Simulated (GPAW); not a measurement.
# Polarising 1T-ZnCl2 monolayer with a field along the normal

The dipole of the cell at several fields, atoms fixed. What does the strongest field give, and what length does the slope stand for?

Set-up. GPAW 26.7.0, plane waves (400 eV), PAW setups, PBE, 12×12 mesh, a dipole layer in the vacuum; geometry relaxed without an applied field with GPAW. The cell's area is 11.20 Å², and e/ε0 = 180.95 V Å.

Results, with one row withheld:

```
field (V/Å)  dipole (e Å)
       −0.2       −0.0491
       −0.1       −0.0245
      −0.05       −0.0123
       0.05        0.0123
        0.1        0.0245
        0.2        0.0491
        0.3             ?
```

Q: What is the dipole at 0.3 V/Å?

A: A line through the 6 points has the slope α = 0.245 e Å per V/Å and the intercept p₀ = 0.0000 e Å (r.m.s. residual 3.1e−05). At 0.3 V/Å it gives p = 0.0000 + 0.245 × 0.3 = 0.0736 e Å; the run gives 0.0736 e Å, so the response stays linear to 0.0 % of the induced part. Dividing by ε0 and the area: α/(ε0 A) = 0.245 × 180.95 / 11.20 = 3.97 Å, against 2.74 Å between the outer nuclei. For a gapped layer this length is t(1 − 1/ε), so it fixes ε only once a thickness t is chosen.

**Limits.** This is the electronic response alone; ions that move would add to it in polar layers. No run was spin-polarised, so magnetic states weren't tested.

Measured cost of this study's runs, whether or not they are used above (GPAW, PBE, ZnCl2, 3 atoms, k-mesh 12×12), all on 1 thread of Arm Neoverse N1, shared host:

| run | cutoff | runs | wall time |
| --- | --- | --- | --- |
| relaxation | 600 eV | 1 | 14 min |
| whole script | 400 eV | 8 | 51 s to 3.2 min each |

[Logs are printed without paths, hosts, clocks, repeated set-up lines and the standing remarks that a program may print on its own settings, such as how far it seeks lower states.]
